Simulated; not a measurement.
## Stretching the linear Pb chain

Aim: how do moment and conductance of the linear Pb chain follow its length?

Method: DFT PBEsol, plane waves, PAW; relaxation of a chain's period, in the first sound run; inputs show where later runs differ.

## (1) The structure

The cell holds 1 atom: 1 Pb. Its edges and angles: a = 7.500 Å, b = 7.500 Å, c = 2.716 Å, α = 90.0°, β = 90.0°, γ = 90.0°. Vacuum lies along a and b. The structure's axis is c.

## (2) Relaxation of atoms and period

Band widths follow the bond lengths, so the chain is relaxed first. The atoms and the third cell vector are free; the box across stays fixed as vacuum. Moments are seeded so that a magnetic state can form if it lies lower. A Fermi-Dirac smearing is set since the result may be a metal. The pressure printed is a third of the stress's trace over the whole box, vacuum included; only the stress along the axis is relaxed.

Contents of input.yaml:

```yaml
crystal:
  lattice:
    - [7.5, 0.0, 0.0]
    - [0.0, 7.5, 0.0]
    - [0.0, 0.0, 2.7156]
  atoms:
    - { symbol: Pb, position: [0.5, 0.5, 0.0], spin: 0.5 }
magnetization:
  spin_polarized: true
kpoints:
  mp_grid: { grid: [1, 1, 30] }
scf:
  occupations: { method: fermi_dirac, width: 0.05 }
hamiltonian:
  xc: pbesol
relax:
  cell: { fix: [a, b, alpha, beta, gamma] }
  max_steps: 60
```

Run with:

```sh
$ dft run input.yaml --threads 4 --pin off --max-ram 8192MiB --backend cpu --events-out ev --progress --plain --runs-dir out
```

Numbers of over 12 decimals in the logs are rounded to 6 here.

The program printed:

```text
Engine: dft, aarch64-unknown-linux-gnu
Pseudopotentials: kind: paw
Pseudopotential: Pb, paw, valence charge 14, recommended cutoff 420 eV (normal), Pb.paw
Functional definition: PBEsol
  exchange = pbesol_x
  correlation = pbesol_c
Crystal: 1 atoms, lattice volume = 152.752 Å³
Basis set: ecut = 420 eV, 3033 PW (Γ), exchange–correlation on 108×108×40 points (8 copies of the dense FFT grid, shifted against one another)
Bands: 12, of which v1, the nominal top of the filled ones, is band 7 counted from 1 (6 counted from 0)
Symmetry: 16 space group operations
Space group: P4/mmm (ITA 123), of the structure as read, at distance tolerance 5.3e-5 Å
Magnetic group: BNS 123.339 (UNI 999), of the structure as read, at distance tolerance 5.3e-5 Å
k-points: 16 of 30
Non-local potential: Pb, projectors of the file, l = 0: 2, l = 1: 2, l = 2: 2, l = 3: 2
PAW form: soft (Blöchl's): semilocal exchange-correlation on the pseudo side does not see the compensation charge
PAW frozen core: Pb, regenerated for the run's functional, and the local potential with it (the file was generated under x = pbe(κ = 0.804, μ = 0.219515), c = pbe(β = 0.066725))
PAW one-centre angular grid: Pb, 590 points (default); XC on 64 Gauss nodes
Initial density: superposition of atomic densities (neutral atoms: chi_scale 0, normalization atom)
Starting moments: Σ|m| = 0.5 μB on 1 of 1 site
Initial wavefunctions: pseudopotential atomic-orbital guess
Functional: x = pbesol(κ = 0.804, μ = 0.123457), c = pbesol(β = 0.046)
iter 1 solved again at ethr=1.07e-3 eV; its pass at ethr=3.10e-3 eV (dr2=1.50e-1 eV) is discarded
SCF iter   1: F=—  HF=-11753.391184 eV  |F-HF|=—  |Δ(HF+E_count)|=         —  Δρ=9.99e-3 (↑9.99e-3 ↓8.62e-3)  dr2=1.52e-1  dr2_m=1.03e-1  M=0.059 μB ∫|m|=0.059 μB  β_m=0.30  ethr=1.07e-3  ⟨swp⟩=1.2  Hψ=3392  notcnv=0
preconditioner: auto → none  [insulator: Δε(μ)=0.180 eV  Ē_g=7.218 eV  σ=0.050 eV  W_gap=0.51  n_scr=12 (ndim 8)  ℏωp=5.0 eV  f_vac=0.596  D(μ)=0.95/eV (n_scr^D=4)  ε∞_Penn≈1.5]
SCF iter   2: F=—  HF=-11753.365008 eV  |F-HF|=—  |Δ(HF+E_count)|=   2.62e-2  Δρ=6.82e-3 (↑6.82e-3 ↓6.12e-3)  dr2=5.45e-2  dr2_m=5.18e-2  M=0.049 μB ∫|m|=0.049 μB  β_m=0.30  ethr=1.07e-3  ⟨swp⟩=2.1  Hψ=470  notcnv=0
SCF iter   3: F=—  HF=-11753.351763 eV  |F-HF|=—  |Δ(HF+E_count)|=   1.32e-2  Δρ=4.49e-3 (↑4.17e-3 ↓4.49e-3)  dr2=7.93e-4  dr2_m=2.60e-2  M=0.040 μB ∫|m|=0.040 μB  β_m=0.30  ethr=3.89e-4  ⟨swp⟩=3.2  Hψ=793  notcnv=0
SCF iter   4: F=—  HF=-11753.355222 eV  |F-HF|=—  |Δ(HF+E_count)|=   3.46e-3  Δρ=3.12e-3 (↑3.00e-3 ↓3.12e-3)  dr2=1.70e-4  dr2_m=1.30e-2  M=0.033 μB ∫|m|=0.033 μB  β_m=0.30  ethr=5.67e-6  ⟨swp⟩=2.0  Hψ=498  notcnv=0
SCF iter   5: F=—  HF=-11753.357048 eV  |F-HF|=—  |Δ(HF+E_count)|=   1.83e-3  Δρ=2.16e-3 (↑2.16e-3 ↓2.16e-3)  dr2=3.54e-7  dr2_m=6.55e-3  M=0.028 μB ∫|m|=0.028 μB  β_m=0.30  ethr=1.22e-6  ⟨swp⟩=2.1  Hψ=522  notcnv=0
SCF iter   6: F=—  HF=-11753.357958 eV  |F-HF|=—  |Δ(HF+E_count)|=   9.10e-4  Δρ=1.54e-3 (↑1.54e-3 ↓1.54e-3)  dr2=9.29e-8  dr2_m=3.30e-3  M=0.023 μB ∫|m|=0.023 μB  β_m=0.30  ethr=2.53e-9  ⟨swp⟩=3.0  Hψ=730  notcnv=0
SCF iter   7: F=—  HF=-11753.358440 eV  |F-HF|=—  |Δ(HF+E_count)|=   4.82e-4  Δρ=1.09e-3 (↑1.09e-3 ↓1.09e-3)  dr2=2.07e-8  dr2_m=1.67e-3  M=0.019 μB ∫|m|=0.019 μB  β_m=0.30  ethr=6.63e-10  ⟨swp⟩=3.0  Hψ=684  notcnv=0
Mixer restart at iter 7: flushing history
spin-set hold released at iteration 7 (site moments contracting): the magnetisation degrees of freedom join the quasi-Newton model from the next iteration; the mixer history was flushed
SCF iter   8: F=—  HF=-11753.358698 eV  |F-HF|=—  |Δ(HF+E_count)|=   2.58e-4  Δρ=7.77e-4 (↑7.76e-4 ↓7.77e-4)  dr2=9.55e-9  dr2_m=8.44e-4  M=0.016 μB ∫|m|=0.016 μB  β_m=0.65  ethr=1.48e-10  ⟨swp⟩=3.1  Hψ=718  notcnv=0
SCF iter   9: F=—  HF=-11753.359021 eV  |F-HF|=—  |Δ(HF+E_count)|=   3.23e-4  Δρ=4.09e-5 (↑4.09e-5 ↓4.08e-5)  dr2=2.92e-10  dr2_m=2.33e-6  M=0.005 μB ∫|m|=0.005 μB  β_m=0.82  ethr=6.82e-11  ⟨swp⟩=3.9  Hψ=923  notcnv=0
SCF iter  10: F=—  HF=-11753.359032 eV  |F-HF|=—  |Δ(HF+E_count)|=   1.12e-5  Δρ=2.20e-5 (↑2.19e-5 ↓2.20e-5)  dr2=1.43e-10  dr2_m=6.73e-7  M=0.003 μB ∫|m|=0.003 μB  β_m=0.91  ethr=2.09e-12  ⟨swp⟩=5.3  Hψ=1274  notcnv=0
SCF iter  11: F=—  HF=-11753.359037 eV  |F-HF|=—  |Δ(HF+E_count)|=   4.76e-6  Δρ=9.55e-7 (↑7.31e-7 ↓9.55e-7)  dr2=1.34e-9  dr2_m=7.36e-10  M=0.000 μB ∫|m|=0.000 μB  β_m=0.95  ethr=1.02e-12  ⟨swp⟩=5.4  Hψ=1309  notcnv=0
SCF iter  12: F=—  HF=-11753.359037 eV  |F-HF|=—  |Δ(HF+E_count)|=   3.88e-9  Δρ=4.84e-7 (↑4.84e-7 ↓3.99e-7)  dr2=1.22e-9  dr2_m=2.37e-11  M=0.000 μB ∫|m|=0.000 μB  β_m=0.76  ethr=1.02e-12  ⟨swp⟩=3.5  Hψ=996  notcnv=0
SCF iter  13: F=-11753.359037 eV  HF=-11753.359037 eV  |F-HF|=1.09e-11  |Δ(HF+E_count)|=  4.58e-10  Δρ=5.73e-8 (↑5.70e-8 ↓5.73e-8)  dr2=2.95e-13  dr2_m=4.53e-12  M=0.000 μB ∫|m|=0.000 μB  ethr=1.02e-12  ⟨swp⟩=3.0  Hψ=958  notcnv=0
WARN: the starting moments were not kept: the SCF closed with an absolute magnetisation of 5.5e-6 μB, where they sum to 0.5 μB in size (1 site). That is at most 0.1 of that sum. Measured as dr2_m measures the in/out step, that magnetisation stands 1.7e-12 eV from none, at or under the dr2_threshold of 1.0e-7 eV: it is no larger than a step whose dr2_m would equal this threshold. The system may hold no moment; this SC [...]
SCF 1 converged in 13 iterations: F = -11753.359037 eV  dr2 = 2.95e-13
  greatest PAW one-centre occupation: 0.979 electrons in one spin orbital (limit 2), on the Pb atom at site 0 (counted from 0), in its partial waves of l = 2
relax step   1: F+E_penalty+E_count = -11753.35903665 eV  Δ(F+E_penalty+E_count) = +0.000e0 eV  max|allowed force component| = 0.000e0 eV/Å  Δτ_max = 0.0000 Å  P = +1.006 GPa  Ω = 152.752 Å³  fix = [a, b, alpha, beta, gamma]  reactions: a +0.274, b +0.274 GPa  (13 SCF iters, dr2 threshold 1.00e-7 eV, accepted)
Crystal: 1 atoms, lattice volume = 159.307 Å³
Basis set: ecut = 420 eV, 3129 PW (Γ), exchange–correlation on 108×108×40 points (8 copies of the dense FFT grid, shifted against one another)
Initial density: handed on by an earlier stage of this run
Starting moments: Σ|m| = 0.5 μB on 1 of 1 site; this step starts from the density that it was given
Initial wavefunctions: those handed on with the density
iter 1 solved again at ethr=1.67e-5 eV; its pass at ethr=3.10e-3 eV (dr2=2.34e-3 eV) is discarded
SCF iter   1: F=—  HF=-11753.401708 eV  |F-HF|=—  |Δ(HF+E_count)|=         —  Δρ=5.75e-4 (↑5.75e-4 ↓5.66e-4)  dr2=2.47e-3  dr2_m=1.13e-4  M=-0.006 μB ∫|m|=0.006 μB  β_m=0.30  ethr=1.67e-5  ⟨swp⟩=1.8  Hψ=3440  notcnv=0
[...]
SCF iter   1: F=—  HF=-11753.401299 eV  |F-HF|=—  |Δ(HF+E_count)|=         —  Δρ=2.22e-5 (↑2.22e-5 ↓1.17e-5)  dr2=2.55e-6  dr2_m=5.57e-8  M=-0.000 μB ∫|m|=0.000 μB  β_m=0.30  ethr=4.25e-8  ⟨swp⟩=3.3  Hψ=3168  notcnv=0
preconditioner: auto → none  [insulator: Δε(μ)=0.220 eV  Ē_g=17.819 eV  σ=0.050 eV  W_gap=0.68  n_scr=12 (ndim 8)  ℏωp=11.0 eV  f_vac=0.622  D(μ)=1.33/eV (n_scr^D=8)  ε∞_Penn≈1.4]
SCF iter   2: F=—  HF=-11753.401298 eV  |F-HF|=—  |Δ(HF+E_count)|=   7.44e-7  Δρ=1.28e-5 (↑1.28e-5 ↓6.65e-6)  dr2=4.60e-7  dr2_m=2.96e-8  M=-0.000 μB ∫|m|=0.000 μB  β_m=0.41  ethr=1.82e-8  ⟨swp⟩=2.4  Hψ=525  notcnv=0
SCF iter   3: F=—  HF=-11753.401298 eV  |F-HF|=—  |Δ(HF+E_count)|=   6.08e-8  Δρ=4.56e-6 (↑4.56e-6 ↓3.24e-6)  dr2=3.06e-8  dr2_m=6.80e-9  M=-0.000 μB ∫|m|=0.000 μB  β_m=0.62  ethr=3.29e-9  ⟨swp⟩=2.6  Hψ=580  notcnv=0
iter 4 did not close the SCF: its close was put off for a magnetic moment that had not settled (scf_convergence_deferred on its scf_iter line)
SCF iter   4: F=-11753.401298 eV  HF=-11753.401298 eV  |F-HF|=7.28e-10  |Δ(HF+E_count)|=   2.14e-8  Δρ=6.33e-7 (↑6.33e-7 ↓5.61e-7)  dr2=3.43e-10  dr2_m=3.54e-10  M=-0.000 μB ∫|m|=0.000 μB  β_m=0.65  ethr=5.72e-11  ⟨swp⟩=4.3  Hψ=1160  notcnv=0
iter 5 did not close the SCF: its close was put off for a magnetic moment that had not settled (scf_convergence_deferred on its scf_iter line)
SCF iter   5: F=-11753.401298 eV  HF=-11753.401298 eV  |F-HF|=1.53e-10  |Δ(HF+E_count)|=  8.73e-10  Δρ=2.26e-7 (↑2.24e-7 ↓2.26e-7)  dr2=5.48e-12  dr2_m=7.14e-11  M=-0.000 μB ∫|m|=0.000 μB  β_m=0.83  ethr=2.45e-12  ⟨swp⟩=1.3  Hψ=1061  notcnv=0
SCF iter   6: F=-11753.401298 eV  HF=-11753.401298 eV  |F-HF|=1.64e-11  |Δ(HF+E_count)|=  2.71e-10  Δρ=5.48e-8 (↑5.48e-8 ↓5.37e-8)  dr2=2.97e-13  dr2_m=4.20e-12  M=-0.000 μB ∫|m|=0.000 μB  ethr=1.00e-12  ⟨swp⟩=1.0  Hψ=1130  notcnv=0
the starting moments were not kept: the SCF closed with an absolute magnetisation of 7.0e-6 μB, where they sum to 0.5 μB in size (1 site). That is at most 0.1 of that sum. Measured as dr2_m measures the in/out step, that magnetisation stands 3.9e-12 eV from none, at or under the dr2_threshold of 8.0e-9 eV: it is no larger than a step whose dr2_m would equal this threshold.
SCF 3 converged in 6 iterations: F = -11753.401298 eV  dr2 = 2.97e-13
relax step   3: F+E_penalty+E_count = -11753.40129842 eV  Δ(F+E_penalty+E_count) = -3.875e-5 eV  max|allowed force component| = 0.000e0 eV/Å  Δτ_max = 0.0000 Å  P = +0.192 GPa  Ω = 159.461 Å³  energy of the carried Pulay correction = -1.743e-4 eV  fix = [a, b, alpha, beta, gamma]  reactions: a +0.272, b +0.272 GPa  (6 SCF iters, dr2 threshold 8.00e-9 eV, accepted)
Initial wavefunctions: pseudopotential atomic-orbital guess (no wavefunctions were taken with the density)
iter 1 solved again at ethr=2.35e-7 eV; its pass at ethr=3.10e-3 eV (dr2=3.28e-5 eV) is discarded
SCF iter   1: F=—  HF=-11753.401436 eV  |F-HF|=—  |Δ(HF+E_count)|=         —  Δρ=1.52e-5 (↑1.52e-5 ↓1.52e-5)  dr2=2.60e-7  dr2_m=4.03e-12  M=-0.000 μB ∫|m|=0.000 μB  β_m=0.30  ethr=2.35e-7  ⟨swp⟩=3.3  Hψ=3914  notcnv=0
preconditioner: auto → none  [insulator: Δε(μ)=0.222 eV  Ē_g=17.815 eV  σ=0.050 eV  W_gap=0.69  n_scr=12 (ndim 8)  ℏωp=11.0 eV  f_vac=0.622  D(μ)=1.33/eV (n_scr^D=8)  ε∞_Penn≈1.4]
SCF iter   2: F=—  HF=-11753.401439 eV  |F-HF|=—  |Δ(HF+E_count)|=   3.81e-6  Δρ=1.02e-5 (↑1.02e-5 ↓1.02e-5)  dr2=1.02e-7  dr2_m=3.04e-12  M=-0.000 μB ∫|m|=0.000 μB  β_m=0.53  ethr=1.86e-9  ⟨swp⟩=2.3  Hψ=606  notcnv=0
SCF iter   3: F=—  HF=-11753.401448 eV  |F-HF|=—  |Δ(HF+E_count)|=   8.37e-6  Δρ=1.72e-6 (↑1.71e-6 ↓1.72e-6)  dr2=2.77e-9  dr2_m=8.87e-13  M=-0.000 μB ∫|m|=0.000 μB  β_m=0.57  ethr=7.29e-10  ⟨swp⟩=3.0  Hψ=662  notcnv=0
SCF iter   4: F=—  HF=-11753.401448 eV  |F-HF|=—  |Δ(HF+E_count)|=   7.83e-7  Δρ=2.33e-7 (↑2.29e-7 ↓2.33e-7)  dr2=7.00e-11  dr2_m=3.24e-13  M=-0.000 μB ∫|m|=0.000 μB  β_m=0.60  ethr=1.98e-11  ⟨swp⟩=2.9  Hψ=666  notcnv=0
SCF iter   5: F=—  HF=-11753.401452 eV  |F-HF|=—  |Δ(HF+E_count)|=   3.37e-6  Δρ=4.88e-8 (↑4.88e-8 ↓4.83e-8)  dr2=1.10e-11  dr2_m=1.32e-13  M=-0.000 μB ∫|m|=0.000 μB  β_m=0.63  ethr=1.00e-12  ⟨swp⟩=8.8  Hψ=1853  notcnv=0
SCF iter   6: F=-11753.401452 eV  HF=-11753.401452 eV  |F-HF|=9.09e-12  |Δ(HF+E_count)|=  1.11e-10  Δρ=2.11e-8 (↑2.03e-8 ↓2.11e-8)  dr2=1.88e-12  dr2_m=6.48e-14  M=-0.000 μB ∫|m|=0.000 μB  ethr=1.00e-12  ⟨swp⟩=5.1  Hψ=1267  notcnv=0
the starting moments were not kept: the SCF closed with an absolute magnetisation of 8.6e-7 μB, where they sum to 0.5 μB in size (1 site). That is at most 0.1 of that sum. Measured as dr2_m measures the in/out step, that magnetisation stands 5.9e-14 eV from none, at or under the dr2_threshold of 1.0e-11 eV: it is no larger than a step whose dr2_m would equal this threshold.
SCF 4 converged in 6 iterations: F = -11753.401452 eV  dr2 = 1.88e-12
relax step   4: F+E_penalty+E_count = -11753.40145185 eV  Δ(F+E_penalty+E_count) = -1.534e-4 eV  max|allowed force component| = 0.000e0 eV/Å  Δτ_max = 0.0000 Å  P = +0.191 GPa  Ω = 159.461 Å³  fix = [a, b, alpha, beta, gamma]  reactions: a +0.272, b +0.272 GPa  stress off target by 3.13e-2 GPa on what of the cell is left free  SCF on the basis re-selected at this cell (its energy is not comparable with the rows above)  (6 SCF iters)
basis re-selected at this cell: Δ(F+E_penalty+E_count) = -1.534e-4 eV, ΔP = -0.000 GPa vs the last step (what re-selecting the basis moved, of the pressure what is left beyond the Pulay correction that the steps carried, after the strain that the cell walked since its last selection, with what the two solves' SCF thresholds leave and, on support functions, any second-order correction that the steps lacked; it is no measure of the basis error at this ecutwfc). This SCF's stress stands 3.13e-2 GPa from its target on what of the cell is left free (relax.cell.stress_tol is 5.00e-2 GPa) and its largest allowed force component is 0.00e0 eV/Å (relax.f_tol is 1.00e-2 eV/Å): [rest of the remark cut]
SCF converged after 6 iterations
Magnetization: -0.0000 μB (7.0000 up, 7.0000 down)
Absolute magnetization: 0.0000 μB (∫|ρ↑−ρ↓|, with the PAW one-centre terms)
Spin contamination: 0.0000 ħ² per cell (⟨S²⟩ above its minimum at these occupations)
Per-site moments (μB) at R_I (Å): [(-2.840188976268262e-7, 1.169378)]
Free energy (F): -11753.401452 eV
Harris-Foulkes:  -11753.401452 eV  (|F-HF|=9.09e-12)
Internal energy: -11753.390323 eV  (E = F + TS)
E sigma→0 (E₀):  -11753.395888 eV
Entropy (-TS):   -0.011129 eV (-11.129 meV/atom)
Fermi energy:    -1.311369 eV
--- Per-component energies (eV) ---
  E_band       = -205.194291
  E_kinetic    = 289.162642
  E_local      = -2559.147205  (includes V_loc(G=0)·N_el)
  E_nonlocal   = 351.605821
  E_hartree    = 1090.185680
  E_xc         = -217.370846
  E_vxc        = -130.566109  (∫ρ·V_xc dr)
  E_paw        = -10256.340160  (= ΣΔE_a)
  E_vpaw       = -336.620835  (= ΣTr[D̂ρ^β])
  E_aug_tail   = 0.000046  (compensation charges beyond the density's cutoff)
  E_ewald      = -451.548419
  E_core_change = 0.062117  (= ΣΔE_core)
  E_smearing   = -0.011129  (= −TS)
  E_closure    = -0.000000  (closes the sum)
  Σ components = -11753.401452   (vs F -11753.401452, Δ=0.00e0)
--- Forces (eV/Å), atoms counted from 1 ---
  atom   1  Pb     0.00000000    -0.00000000     0.00000000
  max |Σ_I F_I| component: 2.52e-29 eV/Å
--- Stress (GPa, compression-positive) ---
        0.271572       0.000000      -0.000000
        0.000000       0.271572       0.000000
       -0.000000       0.000000       0.031303
  P = ⅓ Tr σ = 0.1915 GPa (1.915 kbar)
--- Relaxed structure (3 steps of the walk, 3 accepted, 1 SCFs on fresh bases) ---
  F+E_penalty+E_count = -11753.40145185 eV   max|allowed force component| = 0.000e0 eV/Å   (the final SCF, on the basis selected at the relaxed cell)
  cell:  # Å, volume = 159.4606 Å³
    - [7.5, 0, 0]
    - [0, 7.5, 0]
    - [0, 0, 2.834856]
  atoms:
    - { symbol: Pb, position: [0.5, 0.5, 0.0] }
```

Wall time 6.3 s (4 threads of Arm Neoverse V1, shared host); peak memory 0.41 GiB.

Relaxation path:

| step | energy less that of the first step (eV) | largest force component (eV/Å) | pressure (GPa) | volume (Å³) |
| --- | --- | --- | --- | --- |
| 1 | 0.0000 | 0.0000 | 1.01 | 152.75 |
| 2 | -0.0422 | 0.0000 | 0.20 | 159.31 |
| 3 | -0.0423 | 0.0000 | 0.19 | 159.46 |
| 4* | -0.0424 | 0.0000 | 0.19 | 159.46 |

Relaxation steps marked * repeat the geometry before them on a plane-wave basis chosen anew for their cell, so energy and pressure can jump there.

| cell as run | before | after | change |
| --- | --- | --- | --- |
| c (Å) | 2.716 | 2.835 | +4.4 % |

Final coordinates:

```
Pb
1.0
     7.50000    0.00000    0.00000
     0.00000    7.50000    0.00000
     0.00000    0.00000    2.83486
Pb
1
Direct
  0.50000 0.50000 0.00000
```

This step gave:

```
energy at zero smearing    : -11753.3959 eV
cell length along the wire : 2.835 Å
```

The cell's length comes to 2.835 Å with no moment.

## (3) At a set period, period over the relaxed period 0.88, k-mesh 1×1×33

This step: DFT PBEsol, plane waves, PAW; channels and complex bands of a perfect chain.

The period is set to 0.88 times the relaxed one: shorter bonds widen the bands.

The cell differs from the one that the last finished run ended in (c 2.835 → 2.495 Å).

input.yaml, the sections that differ from step 2:

```yaml
crystal:
  lattice:
    - [7.5, 0.0, 0.0]
    - [0.0, 7.5, 0.0]
    - [0.0, 0.0, 2.494673154]
  atoms:
    - { symbol: Pb, position: [0.5, 0.5, 0.0], spin: 0.5 }
kpoints:
  mp_grid: { grid: [1, 1, 33] }
output:
  transmission:
    e_range: [-2, 2]
    de: 0.035
    kmesh: [1, 1]
    reduced_basis: true
    leads: [[0, 0]]
  stress: true
# magnetization, scf, hamiltonian: as in step 2
# relax: removed
```

The program printed:

```text
[...]
Crystal: 1 atoms, lattice volume = 140.325 Å³
Basis set: ecut = 420 eV, 2745 PW (Γ)
Bands: 12, of which v1, the nominal top of the filled ones, is band 7 counted from 1 (6 counted from 0)
Symmetry: 16 space group operations
[...]
k-points: 17 of 33
[...]
Starting moments: Σ|m| = 0.5 μB on 1 of 1 site
[...]
SCF iter  13: F=-11752.895594 eV  HF=-11752.895594 eV  |F-HF|=1.07e-10  |Δ(HF+E_count)|=  1.78e-10  Δρ=1.96e-7 (↑1.47e-7 ↓1.96e-7)  dr2=1.51e-10  dr2_m=9.50e-12  M=0.000 μB ∫|m|=0.000 μB  ethr=2.53e-12  ⟨swp⟩=3.0  Hψ=857  notcnv=0
SCF 1 converged in 13 iterations: F = -11752.895594 eV  dr2 = 1.51e-10
[...]
transmission: 8 of 48 steps passed
transmission: 12 of 48 steps passed
[...]
transmission: 48 of 48 steps passed
SCF converged after 13 iterations
Magnetization: 0.0000 μB (7.0000 up, 7.0000 down)
Absolute magnetization: 0.0000 μB (∫|ρ↑−ρ↓|, with the PAW one-centre terms)
[...]
Per-site moments (μB) at R_I (Å): [(5.673647750180776e-7, 1.029052676025)]
Free energy (F): -11752.895594 eV
[...]
Internal energy: -11752.888588 eV  (E = F + TS)
E sigma→0 (E₀):  -11752.892091 eV
Entropy (-TS):   -0.007007 eV (-7.007 meV/atom)
Fermi energy:    -1.011986 eV
[...]
--- Stress (GPa, compression-positive) ---
        0.276844       0.000000       0.000000
        0.000000       0.276844       0.000000
        0.000000       0.000000      10.703254
  P = ⅓ Tr σ = 3.7523 GPa (37.523 kbar)
--- Band table (eV; the first three rows and the last of 34) ---
  k-point 0 ↑: bands = [... 3 lower, -17.4373, -17.4373, -11.6005, -2.4404, -2.4404, 1.8118, 3.2852, 4.7095, ... 1 higher]
  k-point 1 ↑: bands = [... 3 lower, -17.4523, -17.4523, -11.5816, -2.4077, -2.4077, 1.8332, 3.3065, 4.7298, ... 1 higher]
  k-point 2 ↑: bands = [... 3 lower, -17.4964, -17.4964, -11.5244, -2.3105, -2.3105, 1.8972, 3.3703, 4.7905, ... 1 higher]
  k-point 16 ↓: bands = [... 3 lower, -17.8306, -16.9409, -4.8339, -3.7032, 3.1253, 3.1253, 6.8313, 6.8313, ... 1 higher]
--- Transmission ---
  basis      : 497 plane waves across, 4 finite elements along
  points     : 1, standing for a mesh of 1 x 1
  filling    : by the input's occupations and mesh, since the crystals that have channels conduct as metals do. If one of these is a semiconductor, that mesh has misplaced its level
  energies   : 115 from -2.000000 to 1.990000 eV about the Fermi level, 0.035000 eV apart; the leads are filled to 0.000000 eV, and channels, transmission and decay are at -0.005000 eV
  crystal 0  : Pb1, at the sites [0, 0], period 2.4947 Å: whole cells are its period
    offset         : up to 0.0000 Å between an atom of the period and one for which it stands
    filled         : 22.5 meV over the level at which it is neutral
    channels       : 3.000000e0 up, 3.000000e0 down
    conductance    : 4.1323e14 S/m² at 300 K; may be off by some 0.0 % by where its bands' edges are placed, 0.0 % from the distance to neutral
```

Run time: 31 s. Hardware: 4 threads; peak memory 0.52 GiB.

This step gave:

```
energy at zero smearing                                   : -11752.8921 eV
channels at the energy nearest the Fermi level, spin up   : 3
channels at the energy nearest the Fermi level, spin down : 3
conductance of the lead as this run defines it            : 3.000 G₀
band gap                                                  : 0 eV
```

Open channels of the lead against energy, zero at the Fermi level:

| energy (eV) | spin up | spin down |
| --- | --- | --- |
| -2.000 | 1 | 1 |
| -1.790 | 1 | 1 |
| -1.615 | 1 | 1 |
| -1.405 | 3 | 3 |
| -1.195 | 3 | 3 |
| -0.985 | 3 | 3 |
| -0.810 | 3 | 3 |
| -0.600 | 3 | 3 |
| -0.390 | 3 | 3 |
| -0.215 | 3 | 3 |
| -0.005 | 3 | 3 |
| 0.205 | 3 | 3 |
| 0.415 | 3 | 3 |
| 0.590 | 3 | 3 |
| 0.800 | 3 | 3 |
| 1.010 | 3 | 3 |
| 1.185 | 3 | 3 |
| 1.395 | 3 | 3 |
| 1.605 | 3 | 3 |
| 1.815 | 3 | 3 |

At the computed energy nearest the Fermi level there are 3 spin-up and 3 spin-down channels, and the thermal average gives 3.00 G₀.

(Continued in part 2 of 2.)

[Logs are printed without paths, hosts, clocks, repeated set-up lines and the standing remarks that a program may print on its own settings, such as how far it seeks lower states.]

[Hosts, paths, dates, database ids (printed as entryN), source tags and the programs' standing remarks are cut or masked in the printed files.]
